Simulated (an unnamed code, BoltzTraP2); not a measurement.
**Band extrema and thermoelectric coefficients of KCaI3 (invented, perovskite type)**

Wanted: the gap, valleys, effective masses and constant-relaxation-time transport of KCaI3 (invented, perovskite type).

Program: the unnamed code. Level of theory: DFT PBEsol, scalar-relativistic, plane waves, PAW. Results are calculated unless marked as measured.

### Step 1. Starting point

Symmetry: Pm-3m, No. 221, cubic system. The conventional cell has a = 6.400 Å, b = 6.400 Å, c = 6.400 Å, α = 90.00°, β = 90.00°, γ = 90.00°. Nearest to K lie 12 I at 4.53 Å. Nearest to Ca lie 6 I at 3.20 Å. I has 2 Ca at 3.20 Å nearest. Farther neighbours and most contacts between anions are not listed.

### Step 2. A first look on a coarse mesh

A cheap first run: it tells metal from semiconductor and sets the mesh and the occupations of what follows.

Contents of input.yaml:

```yaml
crystal:
  lattice:
    - [6.4, 0.0, 0.0]
    - [0.0, 6.4, 0.0]
    - [0.0, 0.0, 6.4]
  atoms:
    - { symbol: K, position: [0.0, 0.0, 0.0] }
    - { symbol: Ca, position: [0.5, 0.5, 0.5] }
    - { symbol: I, position: [0.5, 0.5, 0.0] }
    - { symbol: I, position: [0.5, 0.0, 0.5] }
    - { symbol: I, position: [0.0, 0.5, 0.5] }
kpoints:
  mp_grid: { grid: [4, 4, 4] }
hamiltonian:
  xc: pbesol
scf:
  occupations: { method: gaussian, width: 0.1 }
output:
  forces: true
  stress: true
  eigenvalues: true
```

Launch:

```
$ dft run input.yaml --threads 4 --pin off --max-ram 9216MiB --backend cpu --events-out ev --progress --plain --runs-dir out
```

Numbers of over 12 decimals in the logs are rounded to 6 here.

Log:

```text
Engine: dft, x86_64-unknown-linux-gnu
Pseudopotentials: kind: paw
Pseudopotential: K, paw, valence charge 9, recommended cutoff 420 eV (normal), K.paw
Pseudopotential: Ca, paw, valence charge 10, recommended cutoff 420 eV (normal), Ca.paw
Pseudopotential: I, paw, valence charge 17, recommended cutoff 420 eV (normal), I.paw
Functional definition: PBEsol
  exchange = pbesol_x
  correlation = pbesol_c
Crystal: 5 atoms, lattice volume = 262.144 Å³
Basis set: ecut = 420 eV, 5137 PW (Γ), exchange–correlation on 90×90×90 points (8 copies of the dense FFT grid, shifted against one another)
Bands: 42, of which v1, the nominal top of the filled ones, is band 35 counted from 1 (34 counted from 0)
Symmetry: 48 space group operations
Space group: Pm-3m (ITA 221), of the structure as read, at distance tolerance 6.4e-5 Å
k-points: 10 of 64
Non-local potential: K, projectors of the file, l = 0: 3, l = 1: 2, l = 2: 2
Non-local potential: Ca, projectors of the file, l = 0: 3, l = 1: 2, l = 2: 2
Non-local potential: I, projectors of the file, l = 0: 2, l = 1: 2, l = 2: 2, l = 3: 2
PAW form: soft (Blöchl's): semilocal exchange-correlation on the pseudo side does not see the compensation charge
PAW frozen core: K, regenerated for the run's functional, and the local potential with it (the file was generated under x = pbe(κ = 0.804, μ = 0.219515), c = pbe(β = 0.066725))
PAW frozen core: Ca, regenerated for the run's functional, and the local potential with it (the file was generated under x = pbe(κ = 0.804, μ = 0.219515), c = pbe(β = 0.066725))
PAW frozen core: I, regenerated for the run's functional, and the local potential with it (the file was generated under x = pbe(κ = 0.804, μ = 0.219515), c = pbe(β = 0.066725))
PAW one-centre angular grid: K, 110 points (default); XC on 64 Gauss nodes
PAW one-centre angular grid: Ca, 110 points (default); XC on 64 Gauss nodes
PAW one-centre angular grid: I, 590 points (default); XC on 64 Gauss nodes
Initial density: superposition of atomic densities (neutral atoms: chi_scale 0, normalization atom), corrected by the library's trained network
Initial wavefunctions: pseudopotential atomic-orbital guess
Functional: x = pbesol(κ = 0.804, μ = 0.123457), c = pbesol(β = 0.046)
SCF iter   1: F=—  HF=-25613.748765 eV  |F-HF|=—  |Δ(HF+E_count)|=         —  Δρ=1.68e-3  dr2=8.71e-3  ethr=1.77e-3  ⟨swp⟩=12.4  Hψ=2295  notcnv=0
preconditioner: auto → Resta (q_TF=auto, 2.189 Å⁻¹)  ε∞=2.5  [insulator: Δε(μ)=3.095 eV  Ē_g=10.143 eV  σ=0.100 eV  W_gap=1.00  n_scr=32 (ndim 8)  ℏωp=12.6 eV  f_vac=0.255  D(μ)=0.00/eV (n_scr^D=0)  ε∞_Penn≈2.5]
SCF iter   2: F=—  HF=-25613.748553 eV  |F-HF|=—  |Δ(HF+E_count)|=   2.12e-4  Δρ=1.07e-3  dr2=4.29e-3  ethr=1.24e-5  ⟨swp⟩=2.1  Hψ=881  notcnv=0  defer=5
SCF iter   3: F=—  HF=-25613.748202 eV  |F-HF|=—  |Δ(HF+E_count)|=   3.51e-4  Δρ=3.85e-4  dr2=4.07e-4  ethr=6.13e-6  ⟨swp⟩=3.0  Hψ=768  notcnv=0  defer=3
automatic band count: iteration 3 solves 41 bands in place of 42: the levels show a gap, and the empty bands left out lie too high to hold charge; the band table lists the bands solved (type scf.n_extra_bands for more)
SCF iter   4: F=—  HF=-25613.748498 eV  |F-HF|=—  |Δ(HF+E_count)|=   2.96e-4  Δρ=1.08e-4  dr2=6.21e-5  ethr=5.81e-7  ⟨swp⟩=2.7  Hψ=717  notcnv=0  defer=3
SCF iter   5: F=—  HF=-25613.748552 eV  |F-HF|=—  |Δ(HF+E_count)|=   5.42e-5  Δρ=4.20e-5  dr2=1.18e-5  ethr=8.87e-8  ⟨swp⟩=2.0  Hψ=552  notcnv=0  defer=3
SCF iter   6: F=—  HF=-25613.748552 eV  |F-HF|=—  |Δ(HF+E_count)|=   1.20e-7  Δρ=1.11e-5  dr2=1.25e-6  ethr=1.69e-8  ⟨swp⟩=2.8  Hψ=760  notcnv=0  defer=3
SCF iter   7: F=-25613.748552 eV  HF=-25613.748552 eV  |F-HF|=7.24e-8  |Δ(HF+E_count)|=   3.38e-7  Δρ=3.93e-6  dr2=8.97e-8  ethr=1.43e-10  ⟨swp⟩=9.4  Hψ=2135  notcnv=0
SCF 1 converged in 7 iterations: F = -25613.748552 eV  dr2 = 8.97e-8
  greatest PAW one-centre occupation: 0.999 electrons in one spin orbital (limit 2), on the I atom at site 3 (counted from 0), in its partial waves of l = 2
SCF converged after 7 iterations
Free energy (F): -25613.748552 eV
Harris-Foulkes:  -25613.748552 eV  (|F-HF|=7.24e-8)
Internal energy: -25613.748552 eV  (E = F + TS)
E sigma→0 (E₀):  -25613.748552 eV
Fermi energy:    3.376819 eV
--- Per-component energies (eV) ---
  E_band       = -1599.581327
  E_kinetic    = 1093.694998
  E_local      = -8974.224583  (includes V_loc(G=0)·N_el)
  E_nonlocal   = -187.383103
  E_hartree    = 4266.308830
  E_xc         = -647.888252
  E_vxc        = -715.335724  (∫ρ·V_xc dr)
  E_paw        = -15810.250391  (= ΣΔE_a)
  E_vpaw       = -1348.939757  (= ΣTr[D̂ρ^β])
  E_aug_tail   = 0.000062  (compensation charges beyond the density's cutoff)
  E_ewald      = -5355.469219
  E_core_change = 1.463106  (= ΣΔE_core)
  E_smearing   = -0.000000  (= −TS)
  E_closure    = 0.000000  (closes the sum)
  Σ components = -25613.748552   (vs F -25613.748552, Δ=0.00e0)
--- Forces (eV/Å), atoms counted from 1 ---
  atom   1  K     -0.00000000     0.00000000    -0.00000000
  atom   2  Ca     0.00000000    -0.00000000    -0.00000000
  atom   3  I     -0.00000000     0.00000000     0.00000000
  atom   4  I      0.00000000    -0.00000000     0.00000000
  atom   5  I      0.00000000     0.00000000     0.00000000
  max |Σ_I F_I| component: 1.39e-28 eV/Å
--- Stress (GPa, compression-positive) ---
       -1.940136       0.000000      -0.000000
        0.000000      -1.940136      -0.000000
        0.000000      -0.000000      -1.940136
  P = ⅓ Tr σ = -1.9401 GPa (-19.401 kbar)
--- Band table (eV; the first three rows and the last of 10) ---
  k-point 0: bands = [... 31 lower, 1.3174, 1.5166, 1.5166, 1.5166, 4.9250, 5.5506, 5.5506, 5.5506, ... 2 higher]
  k-point 1: bands = [... 31 lower, 1.1890, 1.2585, 1.4571, 1.4571, 5.4480, 5.5866, 5.9243, 5.9243, ... 2 higher]
  k-point 2: bands = [... 31 lower, 1.0046, 1.2024, 1.4373, 1.4373, 5.6247, 5.9437, 6.3594, 6.3594, ... 2 higher]
  k-point 9: bands = [... 31 lower, 0.6190, 1.8237, 1.8237, 1.8237, 5.7547, 6.7979, 6.7979, 6.7979, ... 2 higher]
```

Run time: 0.74 s. Hardware: 4 threads of AMD EPYC 9R45, shared host; peak memory 0.68 GiB.

This step gave:

```
free energy                         : -25613.7486 eV
pressure                            : -1.940 GPa
energy per atom                     : -5122.7497 eV
volume per atom                     : 52.43 Å³
VBM k                               : -0.5, -0.5, -0.5
CBM k                               : 0, 0, 0
gap on the ground-state mesh        : 3.101 eV
direct gap on the ground-state mesh : 3.408 eV
```

The cell starts stretched (-1.9 GPa), and the mesh shows a gap of 3.10 eV.

### Step 3. Relaxing the structure

Gaps and masses hang on the geometry, which is therefore relaxed at this level first.

Changes to input.yaml since step 2:

```diff
@@ -16,3 +16,3 @@
 scf:
-  occupations: { method: gaussian, width: 0.1 }
+  occupations: { method: gaussian, width: 0.02 }
 output:
@@ -21 +21,6 @@
   eigenvalues: true
+relax:
+  adjacent_minimum: "off"
+  f_tol: 0.005
+  max_steps: 80
+  cell: { stress_tol: 0.05 }
```

Log:

```text
[...]
Crystal: 5 atoms, lattice volume = 262.144 Å³
Basis set: ecut = 420 eV, 5137 PW (Γ), exchange–correlation on 90×90×90 points (8 copies of the dense FFT grid, shifted against one another)
Bands: 42, of which v1, the nominal top of the filled ones, is band 35 counted from 1 (34 counted from 0)
Symmetry: 48 space group operations
[...]
k-points: 10 of 64
[...]
SCF iter   1: F=—  HF=-25613.748704 eV  |F-HF|=—  |Δ(HF+E_count)|=         —  Δρ=1.68e-3  dr2=8.71e-3  ethr=1.77e-3  ⟨swp⟩=13.8  Hψ=2432  notcnv=0
[...]
SCF iter   8: F=-25613.748552 eV  HF=-25613.748552 eV  |F-HF|=6.89e-9  |Δ(HF+E_count)|=   3.45e-8  Δρ=1.22e-6  dr2=7.65e-9  ethr=1.43e-10  ⟨swp⟩=10.8  Hψ=1793  notcnv=0
SCF 1 converged in 8 iterations: F = -25613.748552 eV  dr2 = 7.65e-9
[...]
relax step   1: F+E_penalty+E_count = -25613.74855199 eV  Δ(F+E_penalty+E_count) = +0.000e0 eV  max|allowed force component| = 4.660e-29 eV/Å  Δτ_max = 0.0000 Å  P = -1.940 GPa  Ω = 262.144 Å³  (8 SCF iters, dr2 threshold 1.00e-7 eV, accepted)
Crystal: 5 atoms, lattice volume = 247.618 Å³
Basis set: ecut = 420 eV, 4945 PW (Γ), exchange–correlation on 90×90×90 points (8 copies of the dense FFT grid, shifted against one another)
[...]
iter 1 solved again at ethr=5.27e-5 eV; its pass at ethr=3.10e-3 eV (dr2=3.69e-2 eV) is discarded
[...]
SCF iter   6: F=-25613.904775 eV  HF=-25613.904775 eV  |F-HF|=2.77e-7  |Δ(HF+E_count)|=   3.15e-6  Δρ=6.11e-6  dr2=1.37e-7  ethr=7.14e-10  ⟨swp⟩=8.9  Hψ=1811  notcnv=0
SCF 2 converged in 6 iterations: F = -25613.904775 eV  dr2 = 1.37e-7
relax step   2: F+E_penalty+E_count = -25613.90477479 eV  Δ(F+E_penalty+E_count) = -1.562e-1 eV  max|allowed force component| = 1.075e-29 eV/Å  Δτ_max = 0.0000 Å  P = -1.455 GPa  Ω = 247.618 Å³  energy of the carried Pulay correction = +8.970e-4 eV  (6 SCF iters, dr2 threshold 5.00e-7 eV, accepted)
Crystal: 5 atoms, lattice volume = 212.400 Å³
Basis set: ecut = 420 eV, 4139 PW (Γ), exchange–correlation on 90×90×90 points (8 copies of the dense FFT grid, shifted against one another)
[...]
SCF iter   7: F=-25614.012947 eV  HF=-25614.012947 eV  |F-HF|=1.09e-7  |Δ(HF+E_count)|=   2.12e-6  Δρ=3.79e-6  dr2=5.89e-8  ethr=7.14e-10  ⟨swp⟩=9.0  Hψ=1787  notcnv=0
SCF 3 converged in 7 iterations: F = -25614.012947 eV  dr2 = 5.89e-8
relax step   3: F+E_penalty+E_count = -25614.01294685 eV  Δ(F+E_penalty+E_count) = -1.082e-1 eV  max|allowed force component| = 3.879e-29 eV/Å  Δτ_max = 0.0000 Å  P = +0.826 GPa  Ω = 212.400 Å³  energy of the carried Pulay correction = +3.300e-3 eV  (7 SCF iters, dr2 threshold 5.00e-7 eV, accepted)
[...]
relax step   4: F+E_penalty+E_count = -25614.03555556 eV  Δ(F+E_penalty+E_count) = -2.261e-2 eV  max|allowed force component| = 2.764e-29 eV/Å  Δτ_max = 0.0000 Å  P = -0.069 GPa  Ω = 222.819 Å³  energy of the carried Pulay correction = +2.553e-3 eV  (6 SCF iters, dr2 threshold 5.00e-7 eV, accepted)
[...]
relax step   5: F+E_penalty+E_count = -25614.03581528 eV  Δ(F+E_penalty+E_count) = -2.597e-4 eV  max|allowed force component| = 3.166e-29 eV/Å  Δτ_max = 0.0000 Å  P = -0.000 GPa  Ω = 221.913 Å³  energy of the carried Pulay correction = +2.617e-3 eV  (5 SCF iters, dr2 threshold 1.19e-8 eV, accepted)
[...]
SCF iter   1: F=—  HF=-25614.033371 eV  |F-HF|=—  |Δ(HF+E_count)|=         —  Δρ=9.12e-5  dr2=2.66e-6  ethr=3.24e-6  ⟨swp⟩=3.3  Hψ=3306  notcnv=0
eigensolver tolerance schedule: the retry pair's looser diagonalisation over-reported the residual by 851.36 of it (diagonalisation noise at 8.10 of the residual, at the tolerance the schedule requests for it); recorded, not acted on — ethr = c·dr2/N_el stays at c = 1.0e-1
[...]
SCF iter   2: F=—  HF=-25614.033344 eV  |F-HF|=—  |Δ(HF+E_count)|=   2.73e-5  Δρ=4.52e-5  dr2=7.11e-7  ethr=3.80e-9  ⟨swp⟩=3.0  Hψ=811  notcnv=0
[...]
SCF iter   5: F=-25614.033345 eV  HF=-25614.033345 eV  |F-HF|=2.55e-11  |Δ(HF+E_count)|=  6.55e-10  Δρ=1.38e-7  dr2=3.76e-11  ethr=1.00e-12  ⟨swp⟩=6.3  Hψ=2121  notcnv=0
SCF 6 converged in 5 iterations: F = -25614.033345 eV  dr2 = 3.76e-11
relax step   6: F+E_penalty+E_count = -25614.03334467 eV  Δ(F+E_penalty+E_count) = +2.471e-3 eV  max|allowed force component| = 4.239e-29 eV/Å  Δτ_max = 0.0000 Å  P = -0.004 GPa  Ω = 221.913 Å³  stress off target by 4.04e-3 GPa  SCF on the basis re-selected at this cell (its energy is not comparable with the rows above)  (5 SCF iters)
basis re-selected at this cell: Δ(F+E_penalty+E_count) = +2.471e-3 eV, ΔP = -0.004 GPa vs the last step (what re-selecting the basis moved, of the pressure what is left beyond the Pulay correction that the steps carried, after the strain that the cell walked since its last selection, with what the two solves' SCF thresholds leave and, on support functions, any second-order correction that the steps lacked; it is no m [...]
SCF converged after 5 iterations
Free energy (F): -25614.033345 eV
[...]
Internal energy: -25614.033345 eV  (E = F + TS)
E sigma→0 (E₀):  -25614.033345 eV
Fermi energy:    4.799102 eV
[...]
--- Stress (GPa, compression-positive) ---
       -0.004037       0.000000       0.000000
        0.000000      -0.004037       0.000000
        0.000000       0.000000      -0.004037
  P = ⅓ Tr σ = -0.0040 GPa (-0.040 kbar)
--- Band table (eV; the first three rows and the last of 10) ---
  k-point 0: bands = [... 31 lower, 2.4996, 2.8582, 2.8582, 2.8582, 6.4036, 6.8188, 6.8188, 6.8188, ... 3 higher]
  k-point 1: bands = [... 31 lower, 2.3186, 2.4050, 2.7614, 2.7614, 6.8748, 6.9851, 7.3599, 7.3599, ... 3 higher]
  k-point 2: bands = [... 31 lower, 2.0565, 2.3167, 2.7223, 2.7223, 6.9359, 7.8916, 8.0158, 8.0158, ... 3 higher]
  k-point 9: bands = [... 31 lower, 1.7429, 3.1945, 3.1945, 3.1945, 7.0014, 8.4814, 8.4814, 8.4814, ... 3 higher]
--- Relaxed structure (5 steps of the walk, 5 accepted, 1 SCFs on fresh bases) ---
  F+E_penalty+E_count = -25614.03334467 eV   max|allowed force component| = 4.239e-29 eV/Å   (the final SCF, on the basis selected at the relaxed cell)
  cell:  # Å, volume = 221.9128 Å³
    - [6.054256, 0, 0]
    - [0, 6.054256, 0.0]
    - [0, 0.0, 6.054256]
  atoms:
    - { symbol: K, position: [0, 0, 0] }
    - { symbol: Ca, position: [0.5, 0.500000, 0.500000] }
    - { symbol: I, position: [0.5, 0.500000, 0] }
    - { symbol: I, position: [0.5, 0, 0.500000] }
    - { symbol: I, position: [0, 0.500000, 0.500000] }
```

The job ended after 4 s (4 threads; peak memory 0.73 GiB; 14 s of CPU time).

Relaxation path:

| step | energy less that of the first step (eV) | largest force component (eV/Å) | pressure (GPa) | volume (Å³) |
| --- | --- | --- | --- | --- |
| 1 | 0.0000 | 0.0000 | -1.94 | 262.14 |
| 2 | -0.1562 | 0.0000 | -1.46 | 247.62 |
| 3 | -0.2644 | 0.0000 | 0.83 | 212.40 |
| 4 | -0.2870 | 0.0000 | -0.07 | 222.82 |
| 5 | -0.2873 | 0.0000 | 0.00 | 221.91 |
| 6* | -0.2848 | 0.0000 | 0.00 | 221.91 |

Relaxation steps marked * repeat the geometry before them on a plane-wave basis chosen anew for their cell, so energy and pressure can jump there.

Forces are held to the 48 operations that the run works with; a distortion that breaks them can't arise in this run.

| conventional cell, symmetrised | before | after | change |
| --- | --- | --- | --- |
| a (Å) | 6.400 | 6.054 | -5.4 % |
| b (Å) | 6.400 | 6.054 | -5.4 % |
| c (Å) | 6.400 | 6.054 | -5.4 % |
| volume (Å³/atom) | 52.43 | 44.38 | -15.3 % |

The relaxed structure:

```xyz
5
Lattice="6.0543 0.0000 0.0000 0.0000 6.0543 0.0000 0.0000 0.0000 6.0543" Properties=species:S:1:pos:R:3 pbc="T T T"
K     0.0000    0.0000    0.0000
Ca    3.0271    3.0271    3.0271
I     3.0271    3.0271    0.0000
I     3.0271    0.0000    3.0271
I     0.0000    3.0271    3.0271
```

Numbers from this step:

```
free energy                         : -25614.0333 eV
pressure                            : -0.004037 GPa
energy per atom                     : -5122.8067 eV
volume per atom                     : 44.38 Å³
gap on the ground-state mesh        : 3.209 eV
direct gap on the ground-state mesh : 3.545 eV
```

The relaxation ends with a pressure of 0.00 GPa.

### Step 4. Relaxing the structure

This relaxation starts from the cell in which the run before ended, with a plane-wave basis chosen for that cell.

Changes to input.yaml since step 3:

```diff
@@ -2,5 +2,5 @@
   lattice:
-    - [6.4, 0.0, 0.0]
-    - [0.0, 6.4, 0.0]
-    - [0.0, 0.0, 6.4]
+    - [6.0542562069, 0.0, 0.0]
+    - [0.0, 6.0542562069, 0.0]
+    - [0.0, 0.0, 6.0542562069]
   atoms:
```

Log:

```text
[...]
Crystal: 5 atoms, lattice volume = 221.913 Å³
Basis set: ecut = 420 eV, 4385 PW (Γ), exchange–correlation on 90×90×90 points (8 copies of the dense FFT grid, shifted against one another)
Bands: 42, of which v1, the nominal top of the filled ones, is band 35 counted from 1 (34 counted from 0)
Symmetry: 48 space group operations
[...]
k-points: 10 of 64
[...]
--- Relaxed structure (1 steps of the walk, 1 accepted, 1 SCFs on fresh bases) ---
[...]
cell:  # Å, volume = 221.9128 Å³
    - [6.0542562069, 0.0, 0.0]
    - [0.0, 6.0542562069, 0.0]
    - [0.0, 0.0, 6.0542562069]
  atoms:
    - { symbol: K, position: [0.0, 0.0, 0.0] }
    - { symbol: Ca, position: [0.5, 0.5, 0.5] }
    - { symbol: I, position: [0.5, 0.5, 0.0] }
    - { symbol: I, position: [0.5, 0.0, 0.5] }
    - { symbol: I, position: [0.0, 0.5, 0.5] }
[key lines of the parts left out:]
SCF converged after 6 iterations
Free energy (F): -25614.033345 eV
Fermi energy:    4.799106 eV
P = ⅓ Tr σ = -0.0040 GPa (-0.040 kbar)
```

It took 1.4 s on 4 threads; peak memory 0.68 GiB; 4.9 s of CPU time.

Little changed from the start: no atom moved by 0.005 Å and no cell edge by 0.1 %.

Numbers from this step:

```
pressure : -0.004034 GPa
```

### Step 5. Tight relaxation

The runs that follow take small differences, which need a base closer to rest than an ordinary relaxation gives.

Changes to input.yaml since step 4:

```diff
@@ -16,3 +16,3 @@
 scf:
-  occupations: { method: gaussian, width: 0.02 }
+  occupations: { method: fixed }
 output:
@@ -23,4 +23,4 @@
   adjacent_minimum: "off"
-  f_tol: 0.005
-  max_steps: 80
-  cell: { stress_tol: 0.05 }
+  f_tol: 0.001
+  max_steps: 60
+  cell: { stress_tol: 0.01 }
```

Log:

```text
[...]
Crystal: 5 atoms, lattice volume = 221.913 Å³
Basis set: ecut = 420 eV, 4385 PW (Γ), exchange–correlation on 90×90×90 points (8 copies of the dense FFT grid, shifted against one another)
Bands: 42, of which v1, the nominal top of the filled ones, is band 35 counted from 1 (34 counted from 0)
Symmetry: 48 space group operations
[...]
k-points: 10 of 64
[...]
--- Relaxed structure (1 steps of the walk, 1 accepted, 1 SCFs on fresh bases) ---
[...]
cell:  # Å, volume = 221.9128 Å³
    - [6.0542562069, 0.0, 0.0]
    - [0.0, 6.0542562069, 0.0]
    - [0.0, 0.0, 6.0542562069]
  atoms:
    - { symbol: K, position: [0.0, 0.0, 0.0] }
    - { symbol: Ca, position: [0.5, 0.5, 0.5] }
    - { symbol: I, position: [0.5, 0.5, 0.0] }
    - { symbol: I, position: [0.5, 0.0, 0.5] }
    - { symbol: I, position: [0.0, 0.5, 0.5] }
[key lines of the parts left out:]
SCF converged after 6 iterations
Free energy (F): -25614.033345 eV
Fermi energy:    3.194480 eV
P = ⅓ Tr σ = -0.0040 GPa (-0.040 kbar)
```

Run time: 1.4 s. Hardware: 4 threads; peak memory 0.68 GiB.

Little changed from the start: no atom moved by 0.005 Å and no cell edge by 0.1 %.

[end of part 1 of 3]

[Launcher and loader lines and one remark on files are left out of these logs.]

[Logs are printed without paths, hosts, clocks, repeated set-up lines and the standing remarks that a program may print on its own settings, such as how far it seeks lower states.]

[Hosts, paths, dates, database ids (printed as entryN), source tags and the programs' standing remarks are cut or masked in the printed files.]
